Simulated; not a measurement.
# Amorphous Li3PO4: valence band and core levels, part 6 of 7

Aim: make a small model of amorphous Li3PO4 and see how disorder spreads its core levels and valence spectrum.

DFT, PBE, plane-wave PAW, default files, scalar-relativistic.

So far. Step 5 (Dynamics at 300 K): Beyond half the shortest lattice vector, 3.5 Å, g(r) counts periodic images.

## (7) Valence states

First the ground state, then the DOS by atom and shell, which the cross sections turn into spectra.

input.yaml

```yaml
crystal:
  lattice:
    - [7.0445875926, 0.0, 0.0]
    - [0.0, 7.0445875926, 0.0]
    - [0.0, 0.0, 7.0445875926]
  atoms:
    - { symbol: Li, position: [0.6595260823, 0.6847998251, 0.7068364391] }
    - { symbol: Li, position: [0.1954855062, 0.263521193, 0.7156405747] }
    - { symbol: Li, position: [0.1385798286, 0.7573245754, 1.0280618131] }
    - { symbol: Li, position: [0.1915836164, 0.1041106693, 0.2335074048] }
    - { symbol: Li, position: [0.0594298754, 0.5170797565, 0.4811262211] }
    - { symbol: Li, position: [0.6167037398, 0.9969311018, 0.5149198748] }
    - { symbol: Li, position: [0.8488904919, 0.7398759048, 0.1935586518] }
    - { symbol: Li, position: [-0.1585103903, 0.1385210128, 0.2334145627] }
    - { symbol: Li, position: [0.5420311225, 0.3706178826, 0.9415255928] }
    - { symbol: Li, position: [0.8758275954, 0.006117098, 0.9103246046] }
    - { symbol: Li, position: [0.459385735, 0.8276081167, 0.2510016735] }
    - { symbol: Li, position: [0.7864723152, 0.2748366802, 0.6828675855] }
    - { symbol: P, position: [0.4861008884, 0.3875917344, 0.4533069226] }
    - { symbol: P, position: [0.4370658836, 0.9649197515, -0.0829431018] }
    - { symbol: P, position: [0.1729426213, 0.8502284938, 0.5720862185] }
    - { symbol: P, position: [0.9023661035, 0.4636800855, 0.9552740079] }
    - { symbol: O, position: [0.3542586859, 0.1711288529, -0.081106144] }
    - { symbol: O, position: [0.6751071588, 0.7139687797, 0.4055796256] }
    - { symbol: O, position: [0.0413496824, 0.5112735981, 0.1180922285] }
    - { symbol: O, position: [0.6143704295, -0.0438974302, 0.7816111725] }
    - { symbol: O, position: [-0.0014685758, 0.9458196875, 0.1338605083] }
    - { symbol: O, position: [0.2714541345, 0.3564024277, 0.446497677] }
    - { symbol: O, position: [0.8015098914, 0.2670954444, -0.0236587693] }
    - { symbol: O, position: [0.2744818319, 0.8262581105, 0.7865589608] }
    - { symbol: O, position: [0.0325433442, 0.0307130359, 0.6585049978] }
    - { symbol: O, position: [0.3230812896, -0.0500837912, 0.4444985509] }
    - { symbol: O, position: [0.5608712283, 0.4271426782, 0.6546233606] }
    - { symbol: O, position: [0.5159832482, 0.5881462385, 0.3346814443] }
    - { symbol: O, position: [0.7415525566, 0.6151304258, 0.956898193] }
    - { symbol: O, position: [0.5990388344, 0.2327660662, 0.3521207333] }
    - { symbol: O, position: [-0.000377511, 0.456921924, 0.7550051786] }
    - { symbol: O, position: [-0.1059251155, 0.1034449163, 0.515771624] }
kpoints:
  mp_grid: { grid: [2, 2, 2] }
scf:
  occupations: { method: fermi_dirac, width: 0.03 }
  n_extra_bands: 24
hamiltonian:
  xc: pbe
  pseudopotentials: { kind: paw }
output:
  forces: true
  stress: true
  efg: { contact_densities: true }
  dos:
    projected:
      site_lists:
        Li: [0, 1, 2, 3, 4, 5, 6, 7, 8, 9, 10, 11]
        P: [12, 13, 14, 15]
        O: [16, 17, 18, 19, 20, 21, 22, 23, 24, 25, 26, 27, 28, 29, 30, 31]
    de: 0.05
    e_range: [-30, 12]
    method: { smearing: { sigma: 0.15, scheme: gaussian } }
  write_density: true
  write_potential: true
  elf: true
  volumetric_format: npy
```

The run is started by

```sh
$ dft run input.yaml --threads 3 --pin off --max-ram 8192MiB --backend cpu --events-out ev --progress --plain --runs-dir out
```

Numbers of over 12 decimals in the logs are rounded to 6 here.

Output:

```text
[...]
Crystal: 32 atoms, lattice volume = 349.596 Å³
Basis set: ecut = 420 eV, 6859 PW (Γ), exchange–correlation on 96×96×96 points (8 copies of the dense FFT grid, shifted against one another)
Bands: 100, of which v1, the nominal top of the filled ones, is band 76 counted from 1 (75 counted from 0)
Symmetry: 1 space group operations
[...]
k-points: 8
[...]
SCF iter   1: F=—  HF=-14578.598253 eV  |F-HF|=—  |Δ(HF+E_count)|=         —  Δρ=4.06e-3  dr2=8.89e-2  ethr=1.77e-3  ⟨swp⟩=7.0  Hψ=3921  notcnv=0  defer=74
[...]
SCF iter   9: F=-14578.575115 eV  HF=-14578.575115 eV  |F-HF|=5.68e-8  |Δ(HF+E_count)|=   3.52e-7  Δρ=4.95e-6  dr2=8.19e-8  ethr=6.58e-11  ⟨swp⟩=22.1  Hψ=7646  notcnv=0
SCF 1 converged in 9 iterations: F = -14578.575115 eV  dr2 = 8.19e-8
[...]
SCF converged after 9 iterations
Free energy (F): -14578.575115 eV
[...]
Internal energy: -14578.575115 eV  (E = F + TS)
E sigma→0 (E₀):  -14578.575115 eV
Fermi energy:    5.015312 eV
[...]
--- Forces (eV/Å), atoms counted from 1 ---
  atom   1  Li     0.00301785    -0.02711666     0.00345895
  atom   2  Li    -0.01326870     0.00904476    -0.00419042
  atom   3  Li     0.00443824    -0.00904968    -0.00692560
  atom   4  Li    -0.00464197     0.00991045     0.00748383
  atom   5  Li    -0.00386580    -0.00869740    -0.00651148
  atom   6  Li    -0.00191454     0.00783442    -0.01178793
  atom   7  Li     0.00418561    -0.00674438    -0.00720777
  atom   8  Li     0.00122150     0.00790200     0.00717451
  atom   9  Li     0.00460451     0.01372041    -0.00351086
  atom  10  Li     0.00386742    -0.00009788     0.00264536
  atom  11  Li     0.01233172    -0.00272638    -0.01600101
  atom  12  Li    -0.00057671    -0.00223548    -0.00013757
  atom  13  P      0.02909150    -0.02398681     0.00601113
  atom  14  P     -0.01269822     0.03246526     0.01576446
  atom  15  P     -0.00011729    -0.01971049     0.02645854
  atom  16  P      0.00360325     0.01521490     0.00221911
  atom  17  O      0.00663029    -0.02995594    -0.00155414
  atom  18  O     -0.02206103    -0.00178795    -0.00464075
  atom  19  O      0.00514458     0.00837495     0.00362731
  atom  20  O      0.01016728     0.00279569    -0.01045526
  atom  21  O     -0.00462933     0.00357147    -0.01791706
  atom  22  O     -0.00332474    -0.01082447    -0.00156050
  atom  23  O      0.00388067    -0.00987648    -0.00974231
  atom  24  O     -0.01519442    -0.00746471    -0.01671824
  atom  25  O     -0.00479252     0.00789986     0.00309150
  atom  26  O      0.00093824     0.01428955     0.00000812
  atom  27  O     -0.00165127     0.00682699    -0.00210123
  atom  28  O      0.01514205     0.02059708     0.03702253
  atom  29  O      0.00058899     0.00542859    -0.00358520
  atom  30  O     -0.01706175    -0.00190776    -0.00225528
  atom  31  O      0.00252773    -0.00683306     0.00068127
  atom  32  O     -0.00574020     0.00305523     0.01112502
  max |Σ_I F_I| component: 1.57e-4 eV/Å
--- Stress (GPa, compression-positive) ---
        1.727002      -0.452809       0.046608
       -0.452807       2.502764      -0.849321
        0.046599      -0.849323      -0.389927
  P = ⅓ Tr σ = 1.2799 GPa (12.799 kbar)
--- PAW observables at the nuclei: V_zz in 10²¹ V/m², potentials from the cell's mean, atoms counted from 1 ---
  atom   1  Li V_zz =    +0.325681   η = 0.4004   by run symmetry: allowed
            electrostatic potential = -166.796797 V   contact ρ = 94.532643 e/Å³
  atom   2  Li V_zz =    -0.149400   η = 0.5702   by run symmetry: allowed
            electrostatic potential = -166.795119 V   contact ρ = 94.534623 e/Å³
  atom   3  Li V_zz =    +0.416350   η = 0.8317   by run symmetry: allowed
            electrostatic potential = -167.227512 V   contact ρ = 94.643244 e/Å³
  atom   4  Li V_zz =    -0.366355   η = 0.6623   by run symmetry: allowed
            electrostatic potential = -166.719195 V   contact ρ = 94.420888 e/Å³
  atom   5  Li V_zz =    -0.180855   η = 0.6895   by run symmetry: allowed
            electrostatic potential = -165.944331 V   contact ρ = 94.415615 e/Å³
  atom   6  Li V_zz =    +0.147752   η = 0.1558   by run symmetry: allowed
            electrostatic potential = -166.800371 V   contact ρ = 94.530657 e/Å³
  atom   7  Li V_zz =    -0.338758   η = 0.6340   by run symmetry: allowed
            electrostatic potential = -167.824610 V   contact ρ = 94.662296 e/Å³
  atom   8  Li V_zz =    +0.411293   η = 0.8191   by run symmetry: allowed
            electrostatic potential = -167.347236 V   contact ρ = 94.557442 e/Å³
  atom   9  Li V_zz =    -0.210381   η = 0.8776   by run symmetry: allowed
            electrostatic potential = -166.318573 V   contact ρ = 94.441588 e/Å³
  atom  10  Li V_zz =    -0.329839   η = 0.1774   by run symmetry: allowed
            electrostatic potential = -167.585495 V   contact ρ = 94.600294 e/Å³
  atom  11  Li V_zz =    +0.224862   η = 0.7957   by run symmetry: allowed
            electrostatic potential = -166.374838 V   contact ρ = 94.617766 e/Å³
  atom  12  Li V_zz =    -0.226804   η = 0.3446   by run symmetry: allowed
            electrostatic potential = -166.991765 V   contact ρ = 94.662307 e/Å³
  atom  13  P  V_zz =    +5.110652   η = 0.1863   by run symmetry: allowed
            electrostatic potential = -1486.698953 V   contact ρ = 16008.404432 e/Å³
  atom  14  P  V_zz =   -12.951339   η = 0.8508   by run symmetry: allowed
            electrostatic potential = -1488.130492 V   contact ρ = 16019.950119 e/Å³
  atom  15  P  V_zz =   -14.640599   η = 0.4341   by run symmetry: allowed
            electrostatic potential = -1487.902063 V   contact ρ = 16023.920785 e/Å³
  atom  16  P  V_zz =    +1.376262   η = 0.9932   by run symmetry: allowed
            electrostatic potential = -1487.358010 V   contact ρ = 16008.336744 e/Å³
  atom  17  O  V_zz =    +7.408407   η = 0.3019   by run symmetry: allowed
            electrostatic potential = -618.748425 V   contact ρ = 2156.847554 e/Å³
  atom  18  O  V_zz =   +34.685119   η = 0.0820   by run symmetry: allowed
            electrostatic potential = -617.371602 V   contact ρ = 2160.874966 e/Å³
  atom  19  O  V_zz =    +8.014299   η = 0.2454   by run symmetry: allowed
            electrostatic potential = -618.775972 V   contact ρ = 2156.930456 e/Å³
  atom  20  O  V_zz =    +7.877383   η = 0.2163   by run symmetry: allowed
            electrostatic potential = -618.703008 V   contact ρ = 2156.463520 e/Å³
  atom  21  O  V_zz =    +1.886853   η = 0.4592   by run symmetry: allowed
            electrostatic potential = -621.173275 V   contact ρ = 2155.528262 e/Å³
  atom  22  O  V_zz =    +8.498987   η = 0.2569   by run symmetry: allowed
            electrostatic potential = -618.373873 V   contact ρ = 2156.368615 e/Å³
  atom  23  O  V_zz =    +8.078819   η = 0.2338   by run symmetry: allowed
            electrostatic potential = -618.749853 V   contact ρ = 2155.986621 e/Å³
  atom  24  O  V_zz =   +11.949881   η = 0.3527   by run symmetry: allowed
            electrostatic potential = -617.504572 V   contact ρ = 2157.460816 e/Å³
  atom  25  O  V_zz =   +21.752918   η = 0.6501   by run symmetry: allowed
            electrostatic potential = -616.467136 V   contact ρ = 2159.650681 e/Å³
  atom  26  O  V_zz =    +7.499630   η = 0.4453   by run symmetry: allowed
            electrostatic potential = -618.506828 V   contact ρ = 2156.645089 e/Å³
  atom  27  O  V_zz =    +8.458708   η = 0.0748   by run symmetry: allowed
            electrostatic potential = -618.287631 V   contact ρ = 2156.016000 e/Å³
  atom  28  O  V_zz =   +23.709975   η = 0.6996   by run symmetry: allowed
            electrostatic potential = -616.232344 V   contact ρ = 2158.919358 e/Å³
  atom  29  O  V_zz =    +7.794252   η = 0.0877   by run symmetry: allowed
            electrostatic potential = -619.026041 V   contact ρ = 2156.570458 e/Å³
  atom  30  O  V_zz =    +8.772989   η = 0.1411   by run symmetry: allowed
            electrostatic potential = -618.503905 V   contact ρ = 2156.519867 e/Å³
  atom  31  O  V_zz =    +8.813955   η = 0.1663   by run symmetry: allowed
            electrostatic potential = -618.629354 V   contact ρ = 2155.921022 e/Å³
  atom  32  O  V_zz =   +34.697260   η = 0.0324   by run symmetry: allowed
            electrostatic potential = -618.114709 V   contact ρ = 2160.679526 e/Å³
--- Band table (eV; the first three rows and the last of 8) ---
  k-point 0: bands = [... 72 lower, 3.0595, 3.2990, 3.3476, 3.6673, 6.2831, 7.2950, 7.7958, 8.3054, ... 20 higher]
  k-point 1: bands = [... 72 lower, 3.1573, 3.2409, 3.4098, 3.7444, 6.2999, 7.2569, 7.7853, 8.2825, ... 20 higher]
  k-point 2: bands = [... 72 lower, 3.0815, 3.2294, 3.3972, 3.7054, 6.2459, 7.3037, 7.8186, 8.3221, ... 20 higher]
  k-point 7: bands = [... 72 lower, 3.1408, 3.2634, 3.3957, 3.7846, 6.3010, 7.2766, 7.7107, 8.2658, ... 20 higher]
```

It took 11 s on 3 threads of Intel Xeon at 2.80GHz (Skylake/Cascade Lake), shared host; peak memory 1 GiB.

A gap read on the k-mesh alone can miss the band edges.

Numbers from this step:

```yaml
pressure: 1.280 GPa
gap_on_the_k_mesh: 2.461 eV
zero_of_energy: valence-band maximum
share_of_occupied_states_in_no_projected_shell: 0.0145 of the occupied states in the window
```

The DOS has structure finer than the step of the table below, so its rows give means over 2 eV, whole bins alone (the curve runs from -24.4 to 8.76 eV). Peaks (eV: height): total -19.0: 17.4, -3.6: 21.9, -2.8: 18.7, -2.0: 17.9; O 2p -5.6: 12.4, -3.6: 19.6, -2.8: 17.6, -2.0: 16.8; P 3p -19.0: 2.94, -18.5: 2.81, 7.9: 2.99, 8.5: 2.73; O 2s -20.7: 8.90, -19.0: 13.4, -18.4: 13.5, -14.6: 6.12; P 3s -21.0: 1.78, -20.7: 1.74, -10.4: 1.80, -8.3: 1.41.

* holds the states left over by the projection beside any projected weight of its own. DOS against E, zero at the valence-band maximum; means over each step; values in states/eV/cell:

```
E (eV)  total     O 2p    P 3p    O 2s     P 3s   Li 2s  Li 2p*
   -22   2.64    0.214  0.0765    1.83    0.337   0.172       0
   -20   4.99    0.257   0.487    3.56    0.490   0.173       0
   -18   5.37    0.111   0.905    4.20  0.00949   0.103       0
   -16   2.01    0.235  0.0887    1.60   0.0253  0.0438       0
   -14  0.994  0.00164  8.5e-4   0.895   8.0e-4  0.0912       0
   -12      0        0       0       0        0       0       0
   -10   1.88     1.06   0.104   0.321    0.353  0.0273  0.0148
    -8   3.58     2.27   0.229   0.549    0.409  0.0880  0.0295
    -6   11.5     8.75    1.46   0.761   0.0962   0.282   0.141
    -4   12.5     11.1   0.567   0.154   0.0696   0.341   0.325
    -2   13.8     12.7   0.296  0.0794    0.179   0.226   0.276
     0   4.72     3.94   0.296  0.0228    0.156   0.166   0.142
     2   1.00    0.757  0.0390   0.105   0.0101  0.0469  0.0427
     4   3.74     1.19    1.04   0.358   0.0450   0.563   0.541
     6   6.46    0.832    1.20   0.450    0.318    1.90    1.76
```

Simulated valence spectra by photon energy, shown to 13 eV, since a deeper line would dwarf them at some energies; the 100 % can be that line's tail at the edge; this run's widths, added to any smearing of the DOS itself: Gaussian 0.1 eV, Lorentzian 0.05 eV. The intensity by binding energy, zero at the valence-band maximum; values in % of the maximum within 13 eV:

```
binding energy (eV)  21.2 eV  100 eV  1486.7 eV  5950 eV  8047.8 eV
               -1.0    0.368   0.374      0.213    0.141      0.137
               -0.5    0.820   0.827      0.436    0.284      0.278
                0.0     24.5    24.4       10.8     6.27       6.08
                0.5     52.2    52.5       30.0     21.8       21.7
                1.0     35.0    35.3       20.6     15.0       14.9
                1.5     63.3    63.0       25.7     14.3       13.8
                2.0     84.4    84.2       33.7     18.2       17.4
                2.5     52.2    51.7       16.8     5.78       5.08
                3.0     82.9    82.1       26.6     8.60       7.41
                3.5     82.8    82.5       31.2     13.1       11.9
                4.0     68.9    69.3       31.5     15.2       14.0
                4.5     23.3    23.8       13.0     6.64       6.13
                5.0     38.0    39.0       21.7     11.1       10.2
                5.5     57.8    62.7       55.2     34.7       32.4
                6.0     51.6    57.0       54.9     34.5       32.1
                6.5     41.7    46.4       48.7     33.3       31.6
                7.0     27.8    31.1       35.6     27.6       26.7
                7.5     12.0    13.9       18.4     14.3       13.8
                8.0     16.2    23.9       71.2     70.5       70.2
                8.5     9.38    13.1       38.5     40.4       40.8
                9.0     10.5    14.8       38.8     36.9       36.5
                9.5     1.43    2.00       5.12     4.88       4.84
               10.0    0.545   0.757       2.17     2.28       2.30
               10.5     14.8    21.2       69.4     76.9       78.2
               11.0    0.301   0.429       1.27     1.33       1.34
               11.5        -   0.187      0.530    0.505      0.500
               12.0        -   0.143      0.432    0.391      0.383
               12.5        -   0.130      0.447    0.392      0.380
```

Maxima picked by a test of local sharpness, so broad peaks and shoulders can be missing; peaks within 0.45 eV of a curve's cut are left out. Valence peaks, by row, the first 40 of 68 rows:

```
photon energy (eV)  binding energy (eV)  height (% of the maximum within 13 eV)  main shell  its share (%)
              21.2                10.47                                   16.93        O 2p          94.31
              21.2                9.169                                    19.5        O 2p          97.36
              21.2                8.119                                    22.7        O 2p          96.81
              21.2                7.319                                   25.21        O 2p          95.63
              21.2                6.619                                   45.11        O 2p          95.56
              21.2                5.669                                   65.21        O 2p          95.53
              21.2                3.669                                     100        O 2p          98.26
              21.2                2.819                                   89.36        O 2p          99.13
              21.2                2.019                                   85.25        O 2p           99.1
              21.2                1.719                                   83.68        O 2p          99.02
              21.2               0.5193                                   53.89        O 2p          96.96
              21.2              0.06926                                   29.19        O 2p          97.93
               100                20.72                                   54.48        O 2s          83.49
               100                19.02                                   75.29        O 2s          90.79
               100                18.47                                   77.11        O 2s           91.6
               100                16.47                                   31.24        O 2s          86.77
               100                15.82                                   30.87        O 2s           85.7
               100                14.67                                   30.26        O 2s          98.89
               100                8.119                                   33.38        O 2p          64.83
               100                6.619                                   50.52        O 2p          84.02
               100                5.669                                   71.61        O 2p          85.65
               100                3.669                                     100        O 2p          96.74
               100                2.819                                   88.51        O 2p          98.54
               100                2.019                                   84.96        O 2p           97.9
               100                1.719                                   83.37        O 2p          97.85
               100               0.5193                                   54.14        O 2p          95.02
              1487                22.52                                   178.3        O 2s          88.05
              1487                22.02                                   179.6        O 2s          92.01
              1487                21.02                                   193.7        O 2s          76.05
              1487                20.72                                     352        O 2s           85.3
              1487                19.62                                   185.5        O 2s           86.8
              1487                19.02                                   466.3        O 2s          96.78
              1487                18.47                                   478.6        O 2s          97.44
              1487                16.47                                   182.6        O 2s             98
              1487                15.82                                   179.7        O 2s          97.21
              1487                14.67                                     198        O 2s          99.77
              1487                10.47                                   79.23        P 3s          55.45
              1487                9.169                                   72.15        O 2s          64.88
              1487                8.119                                     100        O 2s          59.27
              1487                5.669                                   67.57        O 2s          60.05
```

(Continued in part 7 of 7.)

[Logs are printed without paths, hosts, clocks, repeated set-up lines and the standing remarks that a program may print on its own settings, such as how far it seeks lower states.]

[Hosts, paths, dates, database ids (printed as entryN), source tags and the programs' standing remarks are cut or masked in the printed files.]

[Maps of the electrostatic potential energy from the program leave out the sawtooth potential of an applied field or a dipole correction, so their vacuum need not be flat; work functions include it.]
